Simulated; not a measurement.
# Ru(0001) + 3 layers Pd(111) / 4.0 Å vacuum / Ru(0001) under bias

What do a few layers of another metal do to the tunnel current? Case: Ru(0001) + 3 layers Pd(111) / 4.0 Å vacuum / Ru(0001).

Main program and level: unnamed code; plane-wave DFT, PBE, PAW files; density and current solved under bias between two reservoirs (Landauer), atoms on ideal sites; PAW set soft_1.

## Step 1: Starting point

The cell holds 27 atoms: 24 Ru and 3 Pd. Cell: a = 2.706 Å, b = 2.706 Å, c = 71.973 Å, α = 90.0°, β = 90.0°, γ = 120.0°. It derives from Ru and Pd. Regions: left lead, 15 atoms (12 Ru and 3 Pd); right lead, 12 atoms (12 Ru). Vacuum lies along c.

## Step 2: The bias sweep

The density is solved on a 8×8 mesh with one point along the slab's normal, since vacuum closes the cell; the transmission takes a finer 18×18 mesh, because tunnelling weighs small parts of the zone. The current is taken at 300 K, and the energy step of 0.036 eV resolves that Fermi function; the density is filled with the wider smearing of 0.1 eV, which the coarser mesh needs. The outer part of each lead acts as a reservoir. Both signs of the bias are run because the two electrodes differ.

Contents of input.yaml:

```yaml
crystal:
  lattice:
    - [2.7058, 0.0, 0.0]
    - [-1.3529, 2.3432915376, 0.0]
    - [0.0, 0.0, 71.9728685898]
  atoms:
    - { symbol: Ru, position: [0.3333333333, 0.6666666667, 0.0972588718] }
    - { symbol: Ru, position: [0.6666666667, 0.3333333333, 0.1270054978] }
    - { symbol: Ru, position: [0.3333333333, 0.6666666667, 0.1567521237] }
    - { symbol: Ru, position: [0.6666666667, 0.3333333333, 0.1864987496] }
    - { symbol: Ru, position: [0.3333333333, 0.6666666667, 0.2162453756] }
    - { symbol: Ru, position: [0.6666666667, 0.3333333333, 0.2459920015] }
    - { symbol: Ru, position: [0.3333333333, 0.6666666667, 0.2757386275] }
    - { symbol: Ru, position: [0.6666666667, 0.3333333333, 0.3054852534] }
    - { symbol: Ru, position: [0.3333333333, 0.6666666667, 0.3352318794] }
    - { symbol: Ru, position: [0.6666666667, 0.3333333333, 0.3649785053] }
    - { symbol: Ru, position: [0.3333333333, 0.6666666667, 0.3947251312] }
    - { symbol: Ru, position: [0.6666666667, 0.3333333333, 0.4244717572] }
    - { symbol: Pd, position: [0.0, 0.0, 0.4554664051] }
    - { symbol: Pd, position: [0.3333333333, 0.6666666667, 0.4877090748] }
    - { symbol: Pd, position: [0.6666666667, 0.3333333333, 0.5199517446] }
    - { symbol: Ru, position: [0.3333333333, 0.6666666667, 0.5755282428] }
    - { symbol: Ru, position: [0.6666666667, 0.3333333333, 0.6052748688] }
    - { symbol: Ru, position: [0.3333333333, 0.6666666667, 0.6350214947] }
    - { symbol: Ru, position: [0.6666666667, 0.3333333333, 0.6647681206] }
    - { symbol: Ru, position: [0.3333333333, 0.6666666667, 0.6945147466] }
    - { symbol: Ru, position: [0.6666666667, 0.3333333333, 0.7242613725] }
    - { symbol: Ru, position: [0.3333333333, 0.6666666667, 0.7540079985] }
    - { symbol: Ru, position: [0.6666666667, 0.3333333333, 0.7837546244] }
    - { symbol: Ru, position: [0.3333333333, 0.6666666667, 0.8135012504] }
    - { symbol: Ru, position: [0.6666666667, 0.3333333333, 0.8432478763] }
    - { symbol: Ru, position: [0.3333333333, 0.6666666667, 0.8729945022] }
    - { symbol: Ru, position: [0.6666666667, 0.3333333333, 0.9027411282] }
kpoints:
  mp_grid: { grid: [8, 8, 1] }
hamiltonian:
  xc: pbe
  pseudopotentials: { kind: paw, paw: { folder: soft_1 } }
scf:
  occupations: { method: fermi_dirac, width: 0.1 }
  max_iter: 80
output:
  current_voltage:
    leads: [[5, 7], [20, 22]]
    bias: [0.5, -0.5, 1.0, -1.0]
    kmesh: [18, 18]
    de: 0.036
    electrode_ends: [14, 15]
  write_potential: true
  write_density: true
  volumetric_format: npy
  elf: true
```

On the command line:

```bash
dft run input.yaml --threads 4 --pin off --max-ram 15360MiB --backend cpu --events-out ev --progress --plain --runs-dir out
```

Numbers of over 12 decimals in the logs are rounded to 6 here.

What it wrote:

```text
Engine: dft, aarch64-unknown-linux-gnu
Pseudopotentials: kind: paw
Pseudopotential: Ru, paw, valence charge 16, recommended cutoff 420 eV (normal), soft_1/Ru.paw
Pseudopotential: Pd, paw, valence charge 18, recommended cutoff 420 eV (normal), soft_1/Pd.paw
Functional definition: PBE
  parameter kappa = 0.804
  parameter beta = 0.066725
  exchange = pbe_x(kappa = kappa, mu = beta*pi^2/3)
  correlation = pbe_c(beta = beta)
Crystal: 27 atoms, lattice volume = 456.342 Å³
Basis set: ecut = 420 eV, 9019 PW (Γ)
Bands: 263, of which v1, the nominal top of the filled ones, is band 219 counted from 1 (218 counted from 0)
Symmetry: 6 space group operations
Space group: P3m1 (ITA 156), of the structure as read, at distance tolerance 7.7e-5 Å
k-points: 10 of 64 (time reversal used)
Non-local potential: Ru, projectors of the file, l = 0: 3, l = 1: 2, l = 2: 2, l = 3: 1
Non-local potential: Pd, projectors of the file, l = 0: 2, l = 1: 2, l = 2: 2, l = 3: 1
PAW form: soft (Blöchl's): semilocal exchange-correlation on the pseudo side does not see the compensation charge
PAW one-centre angular grid: Ru, 590 points (default); XC on 64 Gauss nodes
PAW one-centre angular grid: Pd, 590 points (default); XC on 64 Gauss nodes
Initial wavefunctions: pseudopotential atomic-orbital guess
Functional: x = pbe(κ = 0.804, μ = 0.219515), c = pbe(β = 0.066725)
SCF iter   1: F=—  HF=-162047.395361 eV  |F-HF|=—  |Δ(HF+E_count)|=         —  Δρ=2.26e-1  dr2=1.49e4  ethr=3.10e-3  ⟨swp⟩=7.1  Hψ=24624  notcnv=0  defer=318
automatic band count: the SCF goes on with 307 bands, as 263 were too few: the levels above may hold too much charge
preconditioner: auto → LDOS  [metal: Δε(μ)=0.013 eV  Ē_g=9.649 eV  σ=0.100 eV  W_gap=0.03  n_scr=116 (ndim 8)  ℏωp=25.9 eV  f_vac=0.167  D(μ)=30.76/eV (n_scr^D=386)  β→1.0]
SCF iter   2: F=—  HF=-162034.187235 eV  |F-HF|=—  |Δ(HF+E_count)|=    1.32e1  Δρ=1.57e-1  dr2=1.89e2  ethr=3.10e-3  ⟨swp⟩=3.4  Hψ=7652  notcnv=0  defer=433
SCF iter   3: F=—  HF=-162005.603517 eV  |F-HF|=—  |Δ(HF+E_count)|=    2.86e1  Δρ=2.21e-2  dr2=3.89e1  ethr=3.10e-3  ⟨swp⟩=3.0  Hψ=7453  notcnv=0  defer=456
SCF iter   4: F=—  HF=-162005.170516 eV  |F-HF|=—  |Δ(HF+E_count)|=   4.33e-1  Δρ=1.03e-2  dr2=2.45e0  ethr=3.10e-3  ⟨swp⟩=2.7  Hψ=5542  notcnv=0  defer=449
SCF iter   5: F=—  HF=-162005.165685 eV  |F-HF|=—  |Δ(HF+E_count)|=   4.83e-3  Δρ=3.84e-3  dr2=4.17e-1  ethr=5.60e-4  ⟨swp⟩=2.5  Hψ=4573  notcnv=0  defer=442
SCF iter   6: F=—  HF=-162005.172306 eV  |F-HF|=—  |Δ(HF+E_count)|=   6.62e-3  Δρ=1.45e-3  dr2=2.30e-1  ethr=9.53e-5  ⟨swp⟩=2.7  Hψ=4015  notcnv=0  defer=442
SCF iter   7: F=—  HF=-162005.172955 eV  |F-HF|=—  |Δ(HF+E_count)|=   6.49e-4  Δρ=6.20e-4  dr2=3.16e-2  ethr=5.26e-5  ⟨swp⟩=1.7  Hψ=3224  notcnv=0  defer=442
SCF iter   8: F=—  HF=-162005.172717 eV  |F-HF|=—  |Δ(HF+E_count)|=   2.38e-4  Δρ=2.51e-4  dr2=2.39e-3  ethr=7.22e-6  ⟨swp⟩=2.0  Hψ=3441  notcnv=0  defer=442
SCF iter   9: F=—  HF=-162005.172696 eV  |F-HF|=—  |Δ(HF+E_count)|=   2.12e-5  Δρ=9.89e-5  dr2=1.65e-4  ethr=5.46e-7  ⟨swp⟩=1.8  Hψ=3501  notcnv=0  defer=442
SCF iter  10: F=—  HF=-162005.172706 eV  |F-HF|=—  |Δ(HF+E_count)|=   9.85e-6  Δρ=3.23e-5  dr2=3.79e-5  ethr=3.77e-8  ⟨swp⟩=2.4  Hψ=3988  notcnv=0  defer=442
SCF iter  11: F=—  HF=-162005.174106 eV  |F-HF|=—  |Δ(HF+E_count)|=   1.40e-3  Δρ=1.47e-5  dr2=1.92e-6  ethr=8.64e-9  ⟨swp⟩=2.1  Hψ=4181  notcnv=0  defer=442
SCF iter  12: F=—  HF=-162005.174107 eV  |F-HF|=—  |Δ(HF+E_count)|=   7.26e-8  Δρ=5.63e-6  dr2=4.97e-7  ethr=4.39e-10  ⟨swp⟩=3.0  Hψ=4501  notcnv=0  defer=442
SCF iter  13: F=-162005.174106 eV  HF=-162005.174107 eV  |F-HF|=4.30e-8  |Δ(HF+E_count)|=   2.10e-9  Δρ=1.57e-6  dr2=4.92e-8  ethr=2.28e-11  ⟨swp⟩=17.2  Hψ=18370  notcnv=0
SCF 1 converged in 13 iterations: F = -162005.174106 eV  dr2 = 4.92e-8
  greatest PAW one-centre occupation: 1.000 electrons in one spin orbital (limit 2), on the Ru atom at site 9 (counted from 0), in its partial waves of l = 0
bias +0 V, iteration  1: dr2 2.64e-1 eV, mean Fermi level 17.6157 eV
bias +0 V, iteration  2: dr2 8.21e-3 eV, mean Fermi level 17.6192 eV
bias +0 V, iteration  3: dr2 1.52e-3 eV, mean Fermi level 17.6173 eV
bias +0 V, iteration  4: dr2 1.72e-4 eV, mean Fermi level 17.6183 eV
bias +0 V, iteration  5: dr2 9.93e-6 eV, mean Fermi level 17.6187 eV
bias +0 V, iteration  6: dr2 1.34e-6 eV, mean Fermi level 17.6187 eV
bias +0 V, iteration  7: dr2 8.41e-8 eV, mean Fermi level 17.6187 eV
bias +0.5 V, iteration  1: dr2 7.34e2 eV, mean Fermi level 17.6069 eV
bias +0.5 V, iteration  2: dr2 1.18e2 eV, mean Fermi level 17.5995 eV
bias +0.5 V, iteration  3: dr2 7.30e-1 eV, mean Fermi level 17.5992 eV
bias +0.5 V, iteration  4: dr2 1.47e-1 eV, mean Fermi level 17.5976 eV
bias +0.5 V, iteration  5: dr2 4.92e-3 eV, mean Fermi level 17.5984 eV
bias +0.5 V, iteration  6: dr2 3.75e-4 eV, mean Fermi level 17.5977 eV
bias +0.5 V, iteration  7: dr2 3.17e-4 eV, mean Fermi level 17.5973 eV
bias +0.5 V, iteration  8: dr2 4.70e-5 eV, mean Fermi level 17.5976 eV
bias +0.5 V, iteration  9: dr2 7.59e-6 eV, mean Fermi level 17.5976 eV
bias +0.5 V, iteration 10: dr2 1.76e-6 eV, mean Fermi level 17.5976 eV
bias +0.5 V, iteration 11: dr2 2.98e-7 eV, mean Fermi level 17.5976 eV
bias +0.5 V, iteration 12: dr2 8.09e-8 eV, mean Fermi level 17.5975 eV
bias -0.5 V, iteration  1: dr2 4.74e-1 eV, mean Fermi level 17.6431 eV
bias -0.5 V, iteration  2: dr2 2.83e-2 eV, mean Fermi level 17.6430 eV
bias -0.5 V, iteration  3: dr2 1.32e-3 eV, mean Fermi level 17.6430 eV
bias -0.5 V, iteration  4: dr2 7.41e-4 eV, mean Fermi level 17.6435 eV
bias -0.5 V, iteration  5: dr2 2.62e-5 eV, mean Fermi level 17.6431 eV
bias -0.5 V, iteration  6: dr2 8.44e-6 eV, mean Fermi level 17.6432 eV
bias -0.5 V, iteration  7: dr2 6.45e-7 eV, mean Fermi level 17.6431 eV
bias -0.5 V, iteration  8: dr2 1.93e-7 eV, mean Fermi level 17.6431 eV
bias -0.5 V, iteration  9: dr2 3.57e-8 eV, mean Fermi level 17.6431 eV
bias +1 V, iteration  1: dr2 2.50e0 eV, mean Fermi level 17.5849 eV
bias +1 V, iteration  2: dr2 8.00e-1 eV, mean Fermi level 17.5868 eV
bias +1 V, iteration  3: dr2 1.79e-1 eV, mean Fermi level 17.5864 eV
bias +1 V, iteration  4: dr2 1.91e-2 eV, mean Fermi level 17.5864 eV
bias +1 V, iteration  5: dr2 7.93e-3 eV, mean Fermi level 17.5861 eV
bias +1 V, iteration  6: dr2 2.22e-3 eV, mean Fermi level 17.5860 eV
bias +1 V, iteration  7: dr2 5.23e-4 eV, mean Fermi level 17.5863 eV
bias +1 V, iteration  8: dr2 3.58e-5 eV, mean Fermi level 17.5861 eV
bias +1 V, iteration  9: dr2 4.23e-6 eV, mean Fermi level 17.5861 eV
bias +1 V, iteration 10: dr2 6.06e-6 eV, mean Fermi level 17.5862 eV
bias +1 V, iteration 11: dr2 9.36e-7 eV, mean Fermi level 17.5862 eV
bias +1 V, iteration 12: dr2 1.86e-7 eV, mean Fermi level 17.5862 eV
bias +1 V, iteration 13: dr2 4.69e-8 eV, mean Fermi level 17.5862 eV
bias -1 V, iteration  1: dr2 1.17e1 eV, mean Fermi level 17.6827 eV
bias -1 V, iteration  2: dr2 4.01e-1 eV, mean Fermi level 17.6749 eV
bias -1 V, iteration  3: dr2 3.63e-1 eV, mean Fermi level 17.6787 eV
bias -1 V, iteration  4: dr2 2.60e-2 eV, mean Fermi level 17.6779 eV
bias -1 V, iteration  5: dr2 1.34e-3 eV, mean Fermi level 17.6775 eV
bias -1 V, iteration  6: dr2 1.37e-4 eV, mean Fermi level 17.6774 eV
bias -1 V, iteration  7: dr2 3.29e-5 eV, mean Fermi level 17.6774 eV
bias -1 V, iteration  8: dr2 3.01e-6 eV, mean Fermi level 17.6774 eV
bias -1 V, iteration  9: dr2 4.03e-7 eV, mean Fermi level 17.6774 eV
bias -1 V, iteration 10: dr2 5.93e-8 eV, mean Fermi level 17.6774 eV
transmission: 208 of 2072 steps passed
transmission: 415 of 2072 steps passed
[...]
transmission: 2072 of 2072 steps passed
WARN: The output density's exchange-correlation potential varies sharply where the density is thin. Do not read a vacuum level from v_tot or v_xc, or from such a field of the output density. On a cell that repeats whose density bears no net charge and no dipole along the vacuum's axis use v_es (v_loc + v_h of the components); under efield.dipole_correction with no amplitude use v_es + v_field, which holds any externa [...]
SCF converged after 13 iterations
Free energy (F): -162005.174106 eV
Harris-Foulkes:  -162005.174107 eV  (|F-HF|=4.30e-8)
Internal energy: -162004.326739 eV  (E = F + TS)
E sigma→0 (E₀):  -162004.750423 eV
Entropy (-TS):   -0.847367 eV (-31.384 meV/atom)
Fermi energy:    17.610443 eV
--- Per-component energies (eV) ---
  E_band       = -4040.493785
  E_kinetic    = 12383.859888
  E_local      = -841097.949565  (includes V_loc(G=0)·N_el)
  E_nonlocal   = 11017.543855
  E_hartree    = 413741.291581
  E_xc         = -4492.046317
  E_vxc        = -5680.233462  (∫ρ·V_xc dr)
  E_paw        = -95469.743738  (= ΣΔE_a)
  E_vpaw       = -8146.317465  (= ΣTr[D̂ρ^β])
  E_aug_tail   = 0.015712  (compensation charges beyond the density's cutoff)
  E_ewald      = 341912.701844
  E_smearing   = -0.847367  (= −TS)
  E_closure    = -0.000000  (closes the sum)
  Σ components = -162005.174106   (vs F -162005.174106, Δ=0.00e0)
--- Band table (eV; the first three rows and the last of 10) ---
  k-point 0: bands = [... 215 lower, 16.5993, 16.5993, 16.6090, 16.6090, 16.7087, 16.7087, 16.9346, 16.9346, ... 84 higher]
  k-point 1: bands = [... 215 lower, 16.2382, 16.2443, 16.2849, 16.3265, 16.4874, 16.5011, 16.6149, 16.6160, ... 84 higher]
  k-point 2: bands = [... 215 lower, 16.8503, 16.8874, 16.8937, 16.9947, 17.0031, 17.0582, 17.1269, 17.1281, ... 84 higher]
  k-point 9: bands = [... 215 lower, 18.2639, 18.2787, 18.2828, 18.4592, 18.5314, 18.5337, 18.5665, 18.5728, ... 84 higher]
--- Current–voltage curve ---
  leads      : [5, 7] from 7.00 to 30.55 and [20, 22] from 41.42 to 64.97 Å, reservoirs outside 21.99 and 49.99
  electrodes : end at 37.42 and 41.42 Å
  density    : 288 bands, filled at a thermal energy of 1.000e-1 eV; current at 300 K
  bias (V)   current (A)   every other point   every other energy   edges, levels   drop (V)   electrons moved   misfit (meV)   iterations
        +0      0.0000e0            0.0000e0             0.0000e0        0.0000e0     +0.000            0.00e0           65.3   7
      +0.5     7.3132e-6           6.8963e-6            7.3336e-6       1.9503e-7     +0.395           4.44e-3           42.9   12
      -0.5    -7.8112e-6          -7.5301e-6           -7.8120e-6       2.1667e-9     -0.406          -5.18e-3           72.7   9
        +1     1.2891e-5           1.2362e-5            1.2055e-5       9.3744e-8     +0.823           9.81e-3           65.9   13
        -1    -1.3152e-5          -1.2261e-5           -1.3145e-5       3.8195e-7     -0.805          -9.81e-3           89.6   10
  At 0 V the conductance is 1.8096e-5 S, 2.8541e14 S/m².
```

Elapsed: 19 min, on 4 threads of Arm Neoverse V2, shared host; peak memory 3.6 GiB; 63 min of CPU time.

Reading the cycles: dr2 is the Hartree energy of the density residual (eV), the measure of convergence; HF is the Harris–Foulkes estimate of the energy, which meets the free energy F at convergence.

This step gave:

```
free energy                               : -162005.1741 eV
energy at zero smearing                   : -162004.7504 eV
Fermi energy                              : 17.61 eV
conductance at 0 V                        : 2.85e14 S/m²
conductance at 0 V per cell               : 0.2336 G₀
current at 0.5 V                          : 7.31e-6 A
voltage drop at 0.5 V                     : 0.3954 V
current at -0.5 V                         : -7.81e-6 A
voltage drop at -0.5 V                    : -0.4065 V
current at 1 V                            : 1.29e-5 A
voltage drop at 1 V                       : 0.8229 V
current at -1 V                           : -1.32e-5 A
voltage drop at -1 V                      : -0.8049 V
cell area                                 : 6.340 Å²
I/V at the lowest positive bias, per cell : 0.1888 G₀
```

Cell area 6.340 Å². The current through one cell, I by bias:

```csv
bias (V),"current through one cell, I (μA)"
-1.000,-13.2
-0.500,-7.81
0.000,0
0.500,7.31
1.000,12.9
```

Curves for up to five of the biases; the window between the two Fermi levels is ±V/2. The transmission per spin, zone mean by energy, zero at the mean Fermi level; read off at these points:

```csv
energy (eV),0 V,0.5 V,-0.5 V,1 V,-1 V
-0.792,-,-,-,0.140,0.111
-0.684,-,-,-,0.121,0.144
-0.576,-,-,-,0.164,0.201
-0.468,-,0.158,0.174,0.196,0.165
-0.324,-,0.185,0.244,0.143,0.174
-0.252,0.199,0.209,0.207,0.177,0.210
-0.216,0.173,0.195,0.211,0.166,0.191
-0.108,0.218,0.179,0.157,0.185,0.192
-0.072,0.225,0.178,0.158,0.155,0.195
0.000,0.254,0.161,0.177,0.153,0.207
0.108,0.215,0.187,0.224,0.180,0.203
0.216,0.213,0.214,0.255,0.146,0.166
0.324,-,0.208,0.208,0.129,0.121
0.468,-,0.144,0.153,0.118,0.103
0.576,-,-,-,0.155,0.0987
0.684,-,-,-,0.150,0.138
0.792,-,-,-,0.168,0.146
```

Table of open channels of the leads at 0 V, zone mean by energy, zero at the Fermi level:

```csv
energy (eV),channels left,channels right
-0.288,1.34,1.34
-0.252,1.34,1.34
-0.216,1.38,1.38
-0.180,1.41,1.41
-0.144,1.52,1.52
-0.108,1.49,1.45
-0.072,1.45,1.45
-0.036,1.43,1.43
0.000,1.43,1.41
0.036,1.41,1.41
0.072,1.41,1.41
0.108,1.41,1.41
0.144,1.40,1.40
0.180,1.28,1.28
0.216,1.28,1.30
0.252,1.30,1.30
0.288,1.30,1.27
```

The Hartree potential energy less that at 0 V, planar mean (0.5 V) oscillates, so the rows of the table below give means over windows of 2.5 Å about each position, cut where the curve ends. Its maxima inside the range that stand out by 2 % of the span (Å: eV): 5.9: 0.231, 30.7: 0.189, 32.6: 0.205, 35.0: 0.196, 37.5: 0.189, 42.7: -0.173. Its minima: 27.2: 0.162, 31.8: 0.176, 34.1: 0.164, 36.5: 0.150, 41.6: -0.220, 65.9: -0.273.

Hartree potential energy less that at 0 V, planar mean against z; means over each step:

```csv
z (Å),0.5 V (eV),-0.5 V (eV),1 V (eV),-1 V (eV)
0.0,0.00842,-0.00707,0.0280,-0.00229
2.5,0.0987,-0.0971,0.207,-0.182
5.0,0.206,-0.202,0.421,-0.393
7.5,0.229,-0.226,0.468,-0.442
10.0,0.227,-0.224,0.465,-0.439
12.5,0.222,-0.219,0.456,-0.431
15.0,0.212,-0.211,0.439,-0.418
17.5,0.197,-0.202,0.412,-0.402
20.0,0.187,-0.196,0.389,-0.389
22.5,0.176,-0.193,0.369,-0.385
25.0,0.168,-0.189,0.348,-0.379
27.5,0.166,-0.183,0.331,-0.367
30.0,0.178,-0.188,0.346,-0.376
32.5,0.186,-0.189,0.364,-0.389
35.0,0.173,-0.161,0.340,-0.360
37.5,0.151,-0.147,0.272,-0.326
40.0,-0.0727,0.0883,-0.200,0.158
42.5,-0.189,0.209,-0.395,0.404
45.0,-0.191,0.199,-0.404,0.369
47.5,-0.210,0.205,-0.437,0.391
50.0,-0.221,0.215,-0.457,0.426
52.5,-0.232,0.231,-0.472,0.472
55.0,-0.243,0.244,-0.489,0.504
57.5,-0.257,0.259,-0.511,0.534
60.0,-0.265,0.268,-0.523,0.549
62.5,-0.270,0.273,-0.531,0.557
65.0,-0.271,0.275,-0.533,0.559
67.5,-0.231,0.233,-0.448,0.478
70.0,-0.117,0.119,-0.221,0.249
```

Electrostatic potential energy in the ca plane at fractional y = 0.333, with atoms of Ru and Pd within 0.2 Å of it. With pseudopotentials it is smooth inside the atoms' cores, unlike the true potential.

Values in eV, 5 rows by 16 columns, each cell a mean:
```
 13  14 -35  -9  14  15 -19 -27  16  15  20  15  18 -15  -9  21
 18  12 -57 -26  17  17 -38 -48  16  19  21  19  18 -35 -26  20
 12  14 -34  -8  13  14 -17 -25  16  15  20  14  18 -14  -8  21
 -5  12  10  14   0   5  13  12  13   0  16  -1  15  14  16  22
 -5  12  11  15   1   5  13  12  13   0  16  -1  15  14  16  22
```
Columns run along c (16.0 Å, from fractional 0.33 to 0.55 of the cell; values clipped at the 3rd and 97th percentile), rows up along a (2.7 Å). Atoms in or near the plane, at fractional coordinates: Ru at (0.36, 0.67), Ru at (0.42, 0.67), Pd at (0.52, 0.67).

Valence density in the ca plane at fractional y = 0.333, with atoms of Ru and Pd within 0.2 Å of it. It is the smooth field of the valence electrons, not physical close to the nuclei.

Ten steps, logarithmic in the rise over the least value, from '0' (0 e/Å³) to '9' (15 e/Å³), each cell a mean:
```
23322367642223222467632223221123321246763100
22222578863222223688852222211112211368985200
22222589863222223689862111111111111379985200
22222578863222223588752222211112211368985200
33322356532233322356532233321123321235653100
45432233322345432233322245422235532123321000
45532222222345432222222345532245532112221000
34432233322244422233322245421234432123331000
```
Columns run along c (16.0 Å, from fractional 0.33 to 0.55 of the cell), rows up along a (2.7 Å). Atoms in or near the plane, at fractional coordinates: Ru at (0.36, 0.67), Ru at (0.42, 0.67), Pd at (0.52, 0.67).

ELF in the ca plane at fractional y = 0.333, with atoms of Ru and Pd within 0.2 Å of it. It is the smooth field of the valence electrons, not physical close to the nuclei.

Ten even steps from '0' (0.06) to '9' (0.59), each cell a mean:
```
33334479853433344589742333322223322256664200
43443699973443443799962332221122222365466200
44443698983444443898972332221122222464256200
43343599973443343799962322221222222365466200
34434367744434334468633334322234322246664100
46533334333356533334333355532245542223332100
57633444443357533444433356532246642222222100
45533334434345434344323345432245532223432100
```
Columns run along c (16.0 Å, from fractional 0.33 to 0.55 of the cell), rows up along a (2.7 Å). Atoms in or near the plane, at fractional coordinates: Ru at (0.36, 0.67), Ru at (0.42, 0.67), Pd at (0.52, 0.67).

The biased cycles converged, and the potential of a lead differs from one period to the next by at most 90 meV, more than the few hundredths of an eV wanted.

By hand: at 1 V the transmission averages 0.163 per spin between −V/2 and V/2, so I ≈ G0 T V = 7.748×10⁻⁵ S × 0.163 × 1 V = 1.3e-5 A, against 1.3e-5 A from the program's sum.

## Step 3: Slope of the curve

This step: plane-wave DFT, PBE, PAW files; density and current solved under bias between two reservoirs (Landauer), differences of the sweep; PAW set soft_1.

Table of dI/dV by differences by bias:

```csv
bias (V),dI/dV by differences (G0 a cell)
-0.750,0.138
-0.250,0.202
0.250,0.189
0.750,0.144
```

Rectification, by row:

```csv
|V| (V),I(+V) / |I(-V)|
0.5,0.9362
1,0.9801
```

(Part 1 of 2 ends here.)

[Logs are printed without paths, hosts, clocks, repeated set-up lines and the standing remarks that a program may print on its own settings, such as how far it seeks lower states.]

[Hosts, paths, dates, database ids (printed as entryN), source tags and the programs' standing remarks are cut or masked in the printed files.]
